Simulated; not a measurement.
Entries from a set of simulations; values are calculated unless marked as measured.

```cif
data_c
_symmetry_space_group_name_H-M 'P 1'
_symmetry_Int_Tables_number 1
_cell_length_a 2.4586
_cell_length_b 2.4586
_cell_length_c 30.0000
_cell_angle_alpha 90.000
_cell_angle_beta 90.000
_cell_angle_gamma 120.000
_cell_volume 157.04
loop_
_atom_site_label
_atom_site_type_symbol
_atom_site_fract_x
_atom_site_fract_y
_atom_site_fract_z
_atom_site_occupancy
C1 C 0.66667 0.33333 0.50000 1
C2 C 0.33333 0.66667 0.50000 1
_calc_subject 'The graphene monolayer under a gate'
_calc_method 'plane-wave DFT, PBEsol-D3(BJ), built-in PAW (and 1 further level or step)'
_calc_program 'unnamed code'
_calc_settings_of_one_run 'cutoff 420 eV, 114×114×1 k-mesh, Fermi-Dirac occupations, smearing width 0.02585 eV, 1 layers, stack graphene monolayer, gates one, above, added electrons 0, distance from the layer to a gate 6 Å'
_calc_cost '16 runs, 14 min in all on 4 threads of Arm Neoverse V1, shared host (the runs of this entry)'
_calc_notes 'The program’s warnings: xc potential rough in thin density.'
_calc_gap_with_uncharged_gates 'none'
_calc_gate_voltage_at_11x1e13_holes_per_cm2 '-10.86 V'
_calc_fermi_level_shift_at_11x1e13_holes_per_cm2 '-1.01 eV'
_calc_gate_voltage_at_6x1e13_electrons_per_cm2 '+6.01 V'
_calc_fermi_level_shift_at_6x1e13_electrons_per_cm2 '+0.73 eV'
_calc_total_capacitance_near_9x1e13_holes_per_cm2 '1.69 µF/cm²'
_calc_mean_quantum_capacitance_near_9x1e13_holes_per_cm2 '32 µF/cm²'
```

[Logs are printed without paths, hosts, clocks, repeated set-up lines and the standing remarks that a program may print on its own settings, such as how far it seeks lower states.]

[Hosts, paths, dates, database ids (printed as entryN), source tags and the programs' standing remarks are cut or masked in the printed files.]

[Maps of the electrostatic potential energy from the program leave out the sawtooth potential of an applied field or a dipole correction, so their vacuum need not be flat; planar profiles and work functions include it.]
